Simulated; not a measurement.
**Quasiparticle gap of MoSi2N4/MoSi2N4 (MoSi2N4 type bilayer)**

Aim: the quasiparticle gap of MoSi2N4/MoSi2N4 (MoSi2N4 type bilayer), starting from PBE.

Main program and level: unnamed code; PBE, then G0W0 on it, plane waves, PAW.

## (1) Set-up

The cell holds 14 atoms: 2 Mo, 8 N and 4 Si. Its edges and angles: a = 2.910 Å, b = 2.910 Å, c = 61.400 Å, α = 90.0°, β = 90.0°, γ = 120.0°. Regions: layer 1 (MoSi2N4), 7 atoms (1 Mo, 4 N and 2 Si); layer 2 (MoSi2N4), 7 atoms (1 Mo, 4 N and 2 Si). Vacuum lies along c.

As a file:

```xyz
14
Lattice="2.9100 0.0000 0.0000 -1.4550 2.5201 0.0000 0.0000 0.0000 61.4000" Properties=species:S:1:pos:R:3
Mo    0.0000    0.0000   25.6500
N     0.0000    1.6801   26.9000
N     0.0000    1.6801   24.4000
Si    0.0000    1.6801   28.6500
Si    0.0000    1.6801   22.6500
N     1.4550    0.8400   29.1500
N     1.4550    0.8400   22.1500
Mo    0.0000    0.0000   35.7500
N     0.0000    1.6801   37.0000
N     0.0000    1.6801   34.5000
Si    0.0000    1.6801   38.7500
Si    0.0000    1.6801   32.7500
N     1.4550    0.8400   39.2500
N     1.4550    0.8400   32.2500
```

The start is a generated structure, not a measured one. At the settings of the band run the largest force is still 0.13 eV/Å. The Coulomb interaction is cut off across the vacuum.

## (2) Relaxation

A relaxation at this level of theory: leftover forces would pass straight into the levels.

This step: DFT, PBE-D3(BJ), plane waves, PAW; PAW set soft_1.

The input, input.yaml:

```yaml
crystal:
  lattice:
    - [2.91, 0.0, 0.0]
    - [-1.455, 2.520133925, 0.0]
    - [0.0, 0.0, 61.4]
  atoms:
    - { symbol: Mo, position: [0.0, 0.0, 0.417752443] }
    - { symbol: "N", position: [0.3333333333, 0.6666666667, 0.4381107492] }
    - { symbol: "N", position: [0.3333333333, 0.6666666667, 0.3973941368] }
    - { symbol: Si, position: [0.3333333333, 0.6666666667, 0.4666123779] }
    - { symbol: Si, position: [0.3333333333, 0.6666666667, 0.3688925081] }
    - { symbol: "N", position: [0.6666666667, 0.3333333333, 0.4747557003] }
    - { symbol: "N", position: [0.6666666667, 0.3333333333, 0.3607491857] }
    - { symbol: Mo, position: [0.0, 0.0, 0.582247557] }
    - { symbol: "N", position: [0.3333333333, 0.6666666667, 0.6026058632] }
    - { symbol: "N", position: [0.3333333333, 0.6666666667, 0.5618892508] }
    - { symbol: Si, position: [0.3333333333, 0.6666666667, 0.6311074919] }
    - { symbol: Si, position: [0.3333333333, 0.6666666667, 0.5333876221] }
    - { symbol: "N", position: [0.6666666667, 0.3333333333, 0.6392508143] }
    - { symbol: "N", position: [0.6666666667, 0.3333333333, 0.5252442997] }
  periodic: [true, true, false]
kpoints:
  mp_grid: { grid: [9, 9, 1] }
hamiltonian:
  xc: pbe
  dispersion: d3bj
  pseudopotentials: { kind: paw, paw: { folder: soft_1 } }
scf:
  occupations: { method: fermi_dirac, width: 0.02 }
relax:
  f_tol: 0.01
  max_steps: 100
  cell: {}
output:
  write_density: true
  write_potential: true
  elf: true
  volumetric_format: npy
```

Launch:

```
> dft run input.yaml --threads 8 --pin off --max-ram 17510MiB --backend cpu --events-out ev --progress --plain --runs-dir out
```

Numbers of over 12 decimals in the logs are rounded to 6 here.

The program printed:

```text
Engine: dft, aarch64-unknown-linux-gnu
Pseudopotentials: kind: paw
Pseudopotential: Mo, paw, valence charge 14, recommended cutoff 420 eV (normal), soft_1/Mo.paw
Pseudopotential: N, paw, valence charge 5, recommended cutoff 420 eV (normal), soft_1/N.paw
Pseudopotential: Si, paw, valence charge 4, recommended cutoff 420 eV (normal), soft_1/Si.paw
Functional definition: PBE
  parameter kappa = 0.804
  parameter beta = 0.066725
  exchange = pbe_x(kappa = kappa, mu = beta*pi^2/3)
  correlation = pbe_c(beta = beta)
Crystal: 14 atoms, lattice volume = 450.282 Å³
Basis set: ecut = 420 eV, 8761 PW (Γ), exchange–correlation on 40×40×864 points (8 copies of the dense FFT grid, shifted against one another)
Bands: 56, of which v1, the nominal top of the filled ones, is band 42 counted from 1 (41 counted from 0)
Symmetry: 12 space group operations
Space group: P-6m2 (ITA 187), of the structure as read, at distance tolerance 7.7e-5 Å
k-points: 12 of 81 (time reversal used)
Non-local potential: Mo, projectors of the file, l = 0: 3, l = 1: 2, l = 2: 2, l = 3: 1
Non-local potential: N, projectors of the file, l = 0: 2, l = 1: 2, l = 2: 1
Non-local potential: Si, projectors of the file, l = 0: 2, l = 1: 2, l = 2: 1
PAW form: soft (Blöchl's): semilocal exchange-correlation on the pseudo side does not see the compensation charge
PAW one-centre angular grid: Mo, 590 points (default); XC on 64 Gauss nodes
PAW one-centre angular grid: N, 110 points (default); XC on 64 Gauss nodes
PAW one-centre angular grid: Si, 110 points (default); XC on 64 Gauss nodes
Initial density: superposition of atomic densities (neutral atoms: chi_scale 0, normalization atom)
Initial wavefunctions: pseudopotential atomic-orbital guess
Functional: x = pbe(κ = 0.804, μ = 0.219515), c = pbe(β = 0.066725)
SCF iter   1: F=—  HF=-15563.510789 eV  |F-HF|=—  |Δ(HF+E_count)|=         —  Δρ=1.17e-1  dr2=7.36e1  ethr=3.10e-3  ⟨swp⟩=14.0  Hψ=5319  notcnv=0  defer=10
preconditioner: auto → Resta (q_TF=auto, 2.062 Å⁻¹)  ε∞=2.1  [insulator: Δε(μ)=1.901 eV  Ē_g=13.568 eV  σ=0.020 eV  W_gap=1.00  n_scr=40 (ndim 8)  ℏωp=14.4 eV  f_vac=0.661  D(μ)=0.00/eV (n_scr^D=0)  ε∞_Penn≈2.1  vacuum switching on, ρ_ref=1.3e-2 e/Å³]
SCF iter   2: F=—  HF=-15549.099362 eV  |F-HF|=—  |Δ(HF+E_count)|=    1.44e1  Δρ=7.22e-2  dr2=3.63e1  ethr=3.10e-3  ⟨swp⟩=6.4  Hψ=2568  notcnv=0  defer=80
SCF iter   3: F=—  HF=-15544.618109 eV  |F-HF|=—  |Δ(HF+E_count)|=    4.48e0  Δρ=2.59e-2  dr2=3.50e0  ethr=3.10e-3  ⟨swp⟩=5.1  Hψ=1825  notcnv=0  defer=87
SCF iter   4: F=—  HF=-15544.019223 eV  |F-HF|=—  |Δ(HF+E_count)|=   5.99e-1  Δρ=1.15e-2  dr2=3.61e-1  ethr=3.10e-3  ⟨swp⟩=2.7  Hψ=1092  notcnv=0  defer=88
SCF iter   5: F=—  HF=-15544.063032 eV  |F-HF|=—  |Δ(HF+E_count)|=   4.38e-2  Δρ=5.17e-3  dr2=1.67e-1  ethr=4.30e-4  ⟨swp⟩=3.3  Hψ=1440  notcnv=0  defer=88
SCF iter   6: F=—  HF=-15544.036173 eV  |F-HF|=—  |Δ(HF+E_count)|=   2.69e-2  Δρ=2.03e-3  dr2=2.69e-2  ethr=1.99e-4  ⟨swp⟩=2.8  Hψ=1197  notcnv=0  defer=88
SCF iter   7: F=—  HF=-15544.039682 eV  |F-HF|=—  |Δ(HF+E_count)|=   3.51e-3  Δρ=1.36e-3  dr2=4.32e-2  ethr=3.20e-5  ⟨swp⟩=4.4  Hψ=1543  notcnv=0  defer=88
SCF iter   8: F=—  HF=-15544.034891 eV  |F-HF|=—  |Δ(HF+E_count)|=   4.79e-3  Δρ=2.99e-4  dr2=5.17e-4  ethr=3.20e-5  ⟨swp⟩=3.8  Hψ=981  notcnv=0  defer=88
SCF iter   9: F=—  HF=-15544.035147 eV  |F-HF|=—  |Δ(HF+E_count)|=   2.56e-4  Δρ=2.31e-4  dr2=3.45e-4  ethr=6.15e-7  ⟨swp⟩=3.4  Hψ=1490  notcnv=0  defer=88
SCF iter  10: F=—  HF=-15544.035098 eV  |F-HF|=—  |Δ(HF+E_count)|=   4.90e-5  Δρ=9.71e-5  dr2=7.55e-5  ethr=4.11e-7  ⟨swp⟩=3.0  Hψ=1074  notcnv=0  defer=88
SCF iter  11: F=—  HF=-15544.035160 eV  |F-HF|=—  |Δ(HF+E_count)|=   6.20e-5  Δρ=4.36e-5  dr2=8.53e-6  ethr=8.99e-8  ⟨swp⟩=3.5  Hψ=1290  notcnv=0  defer=88
SCF iter  12: F=—  HF=-15544.035159 eV  |F-HF|=—  |Δ(HF+E_count)|=   8.43e-7  Δρ=1.48e-5  dr2=1.13e-6  ethr=1.01e-8  ⟨swp⟩=3.2  Hψ=1404  notcnv=0  defer=88
SCF iter  13: F=-15544.035159 eV  HF=-15544.035159 eV  |F-HF|=2.27e-8  |Δ(HF+E_count)|=   8.11e-8  Δρ=3.68e-6  dr2=4.96e-8  ethr=1.19e-10  ⟨swp⟩=14.5  Hψ=7838  notcnv=0
SCF 1 converged in 13 iterations: F = -15544.035159 eV  dr2 = 4.96e-8
  greatest PAW one-centre occupation: 0.999 electrons in one spin orbital (limit 2), on the Mo atom at site 0 (counted from 0), in its partial waves of l = 0
relax step   1: F+E_penalty+E_count = -15544.03515926 eV  Δ(F+E_penalty+E_count) = +0.000e0 eV  max|allowed force component| = 3.681e-1 eV/Å  Δτ_max = 0.0000 Å  P = -9.003 N/m  Ω = 450.282 Å³  fix = [c, alpha, beta]  reactions: c +0.000 N/m  (13 SCF iters, dr2 threshold 1.00e-7 eV, accepted)
[...]
relax step   2: F+E_penalty+E_count = -15544.08664588 eV  Δ(F+E_penalty+E_count) = -5.149e-2 eV  max|allowed force component| = 2.360e-1 eV/Å  Δτ_max = 0.1946 Å  P = -1.999 N/m  Ω = 446.767 Å³  energy of the carried Pulay correction = +1.858e-3 eV  fix = [c, alpha, beta]  reactions: c +0.000 N/m  (10 SCF iters, dr2 threshold 1.40e-6 eV, accepted)
[...]
relax step   3: F+E_penalty+E_count = -15544.09282307 eV  Δ(F+E_penalty+E_count) = -6.177e-3 eV  max|allowed force component| = 7.730e-2 eV/Å  Δτ_max = 0.0257 Å  P = -0.352 N/m  Ω = 445.341 Å³  energy of the carried Pulay correction = +2.616e-3 eV  fix = [c, alpha, beta]  reactions: c +0.000 N/m  (7 SCF iters, dr2 threshold 1.40e-6 eV, accepted)
[...]
relax step   4: F+E_penalty+E_count = -15544.09176920 eV  Δ(F+E_penalty+E_count) = +1.054e-3 eV  max|allowed force component| = 1.681e-1 eV/Å  Δτ_max = 0.0237 Å  P = -0.472 N/m  Ω = 445.413 Å³  energy of the carried Pulay correction = +2.577e-3 eV  fix = [c, alpha, beta]  (8 SCF iters, dr2 threshold 3.73e-7 eV, rejected (line search))
[...]
relax step   5: F+E_penalty+E_count = -15544.09357116 eV  Δ(F+E_penalty+E_count) = -7.481e-4 eV  max|allowed force component| = 3.850e-3 eV/Å  Δτ_max = 0.0115 Å  P = -0.008 N/m  Ω = 445.075 Å³  energy of the carried Pulay correction = +2.758e-3 eV  fix = [c, alpha, beta]  reactions: c +0.000 N/m  (12 SCF iters, accepted)
[...]
relax step   6: F+E_penalty+E_count = -15544.09373690 eV  Δ(F+E_penalty+E_count) = -1.657e-4 eV  max|allowed force component| = 9.857e-3 eV/Å  Δτ_max = 0.0119 Å  P = +0.035 N/m  Ω = 445.041 Å³  energy of the carried Pulay correction = +2.776e-3 eV  fix = [c, alpha, beta]  reactions: c +0.000 N/m  (11 SCF iters, accepted)
[...]
relax step   7: F+E_penalty+E_count = -15544.09119576 eV  Δ(F+E_penalty+E_count) = +2.541e-3 eV  max|allowed force component| = 9.907e-3 eV/Å  Δτ_max = 0.0000 Å  P = -0.044 N/m  Ω = 445.041 Å³  fix = [c, alpha, beta]  reactions: c +0.000 N/m  stress off target by 4.39e-2 N/m on what of the cell is left free  SCF on the basis re-selected at this cell (its energy is not comparable with the rows above)  (8 SCF iters)
basis re-selected at this cell: Δ(F+E_penalty+E_count) = +2.541e-3 eV, ΔP = -0.079 N/m vs the last step (what re-selecting the basis moved, of the pressure what is left beyond the Pulay correction that the steps carried, after the strain that the cell walked since its last selection, with what the two solves' SCF thresholds leave and, on support functions, any second-order correction that the steps lacked; it is no m [...]
WARN: The output density's exchange-correlation potential varies sharply where the density is thin. Do not read a vacuum level from v_tot or v_xc, or from such a field of the output density. On a cell that repeats whose density bears no net charge and no dipole along the vacuum's axis use v_es (v_loc + v_h of the components); under efield.dipole_correction with no amplitude use v_es + v_field, which holds any externa [...]
SCF converged after 8 iterations
Free energy (F): -15544.091196 eV
Harris-Foulkes:  -15544.091196 eV  (|F-HF|=2.35e-10)
Internal energy: -15544.091196 eV  (E = F + TS)
E sigma→0 (E₀):  -15544.091196 eV
Fermi energy:    -4.485488 eV
--- Per-component energies (eV) ---
  E_band       = -1629.436835
  E_kinetic    = 2075.197916
  E_local      = -784004.003184  (includes V_loc(G=0)·N_el)
  E_nonlocal   = 656.476216
  E_hartree    = 390688.674863
  E_xc         = -1064.054045
  E_vxc        = -1246.990472  (∫ρ·V_xc dr)
  E_paw        = -9494.508364  (= ΣΔE_a)
  E_vpaw       = -487.474398  (= ΣTr[D̂ρ^β])
  E_aug_tail   = 0.007240  (compensation charges beyond the density's cutoff)
  E_ewald      = 385602.024257
  E_disp       = -3.906096  (pairwise vdW)
  E_smearing   = -0.000000  (= −TS)
  E_closure    = -0.000000  (closes the sum)
  Σ components = -15544.091196   (vs F -15544.091196, Δ=0.00e0)
--- Forces (eV/Å), atoms counted from 1 ---
  atom   1  Mo     0.00000000    -0.00000000     0.00172504
  atom   2  N     -0.00000000    -0.00000000    -0.00811976
  atom   3  N      0.00000000    -0.00000000     0.00990663
  atom   4  Si     0.00000000    -0.00000000     0.00414953
  atom   5  Si     0.00000000    -0.00000000    -0.00445919
  atom   6  N      0.00000000     0.00000000    -0.00028031
  atom   7  N     -0.00000000     0.00000000    -0.00009191
  atom   8  Mo    -0.00000000    -0.00000000    -0.00172504
  atom   9  N      0.00000000    -0.00000000    -0.00990663
  atom  10  N      0.00000000    -0.00000000     0.00811976
  atom  11  Si     0.00000000    -0.00000000     0.00445919
  atom  12  Si     0.00000000    -0.00000000    -0.00414953
  atom  13  N      0.00000000     0.00000000     0.00009191
  atom  14  N      0.00000000     0.00000000     0.00028031
  max |Σ_I F_I| component: 7.03e-16 eV/Å
--- 2D stress c σ (N/m, compression-positive) ---
       -0.043906       0.000000       0.000000
        0.000000      -0.043906       0.000000
        0.000000       0.000000       0.000000
  P = ½ c Tr σ = -0.0439 N/m
--- Band table (eV; the first three rows and the last of 12) ---
  k-point 0: bands = [... 38 lower, -7.8420, -7.5479, -5.4105, -5.3481, -2.5639, -2.5639, -2.5636, -2.5636, ... 10 higher]
  k-point 1: bands = [... 38 lower, -7.5777, -7.4202, -5.6466, -5.6190, -2.7593, -2.6998, -2.6049, -2.6046, ... 10 higher]
  k-point 2: bands = [... 38 lower, -7.7140, -7.5300, -6.3496, -6.3407, -2.6739, -2.6558, -2.6552, -2.6082, ... 10 higher]
  k-point 11: bands = [... 38 lower, -7.6625, -7.4936, -5.7117, -5.6883, -3.5961, -3.5960, -1.3032, -1.2688, ... 10 higher]
  ° read free of the cell's end (the report's vacuum.weakly_bound_levels)
--- Relaxed structure (6 steps of the walk, 5 accepted, 1 SCFs on fresh bases) ---
  F+E_penalty+E_count = -15544.09119576 eV   max|allowed force component| = 9.907e-3 eV/Å   (the final SCF, on the basis selected at the relaxed cell)
  cell:  # Å, volume = 445.0412 Å³
    - [2.893014, 0, 0.0]
    - [-1.446507, 2.505424, 0.0]
    - [0.0, 0.0, 61.4]
  atoms:
    - { symbol: Mo, position: [-4.7580986768957165e-17, -5.286776307823466e-17, 0.415583] }
    - { symbol: N, position: [0.333333, 0.666667, 0.435831] }
    - { symbol: N, position: [0.333333, 0.666667, 0.395329] }
    - { symbol: Si, position: [0.333333, 0.666667, 0.464155] }
    - { symbol: Si, position: [0.333333, 0.666667, 0.366995] }
    - { symbol: N, position: [0.666667, 0.333333, 0.472448] }
    - { symbol: N, position: [0.666667, 0.333333, 0.358672] }
    - { symbol: Mo, position: [-4.7580986768957165e-17, -5.286776307823466e-17, 0.584417] }
    - { symbol: N, position: [0.333333, 0.666667, 0.604671] }
    - { symbol: N, position: [0.333333, 0.666667, 0.564169] }
    - { symbol: Si, position: [0.333333, 0.666667, 0.633005] }
    - { symbol: Si, position: [0.333333, 0.666667, 0.535845] }
    - { symbol: N, position: [0.666667, 0.333333, 0.641328] }
    - { symbol: N, position: [0.666667, 0.333333, 0.527552] }
```

Elapsed: 35 s, on 8 threads of Arm Neoverse V2, shared host; peak memory 1.4 GiB; 4.5 min of CPU time.

The steps of the relaxation:

```
step  energy less that of the first step (eV)  largest force component (eV/Å)  volume (Å³)
   1                                   0.0000                          0.3681       450.28
   2                                  -0.0515                          0.2360       446.77
   3                                  -0.0577                          0.0773       445.34
   4                                  -0.0566                          0.1681       445.41
   5                                  -0.0584                          0.0039       445.07
   6                                  -0.0586                          0.0099       445.04
  7*                                  -0.0560                          0.0099       445.04
```

Relaxation steps marked * repeat the geometry before them on a plane-wave basis chosen anew for their cell, so energy and pressure can jump there. Relaxation step 4 was tried and not accepted.

The run keeps the 12 symmetry operations that it works with, so distortions that break them were not tested.

```
cell as run  before  after  change
      a (Å)   2.910  2.893  -0.6 %
      b (Å)   2.910  2.893  -0.6 %
```

The atoms that moved most (Å, along periodic axes as changes of fractional coordinates times the final cell, across vacuum about the mean position):

```
atom     dx     dy      dz  length
Si12  0.000  0.000   0.151   0.151
 Si4  0.000  0.000  -0.151   0.151
 N14  0.000  0.000   0.142   0.142
  N6  0.000  0.000  -0.142   0.142
 N10  0.000  0.000   0.140   0.140
  N2  0.000  0.000  -0.140   0.140
 Mo8  0.000  0.000   0.133   0.133
 Mo1  0.000  0.000  -0.133   0.133
```

Final coordinates:

```cif
data_structure
_symmetry_space_group_name_H-M 'P 1'
_symmetry_Int_Tables_number 1
_cell_length_a 2.8930
_cell_length_b 2.8930
_cell_length_c 61.4000
_cell_angle_alpha 90.000
_cell_angle_beta 90.000
_cell_angle_gamma 120.000
_cell_volume 445.04
loop_
_atom_site_label
_atom_site_type_symbol
_atom_site_fract_x
_atom_site_fract_y
_atom_site_fract_z
_atom_site_occupancy
Mo1 Mo 0.00000 0.00000 0.41558 1
N2 N 0.33333 0.66667 0.43583 1
N3 N 0.33333 0.66667 0.39533 1
Si4 Si 0.33333 0.66667 0.46416 1
Si5 Si 0.33333 0.66667 0.36699 1
N6 N 0.66667 0.33333 0.47245 1
N7 N 0.66667 0.33333 0.35867 1
Mo8 Mo 0.00000 0.00000 0.58442 1
N9 N 0.33333 0.66667 0.60467 1
N10 N 0.33333 0.66667 0.56417 1
Si11 Si 0.33333 0.66667 0.63301 1
Si12 Si 0.33333 0.66667 0.53584 1
N13 N 0.66667 0.33333 0.64133 1
N14 N 0.66667 0.33333 0.52755 1
```

(Continued in part 2 of 3.)

[Paths, hosts, dates, memory and timing lines, banners, echoed tables and standing remarks are left out of the program output.]

[Logs are printed without paths, hosts, clocks, repeated set-up lines and the standing remarks that a program may print on its own settings, such as how far it seeks lower states.]

[Runs of the session that timed out or met a known fault of the program may be left out.]

[Cells called generated may have been cut or substituted from an entry of the Crystallography Open Database or the Materials Project.]

[Hosts, paths, dates, database ids (printed as entryN), source tags and the programs' standing remarks are cut or masked in the printed files.]
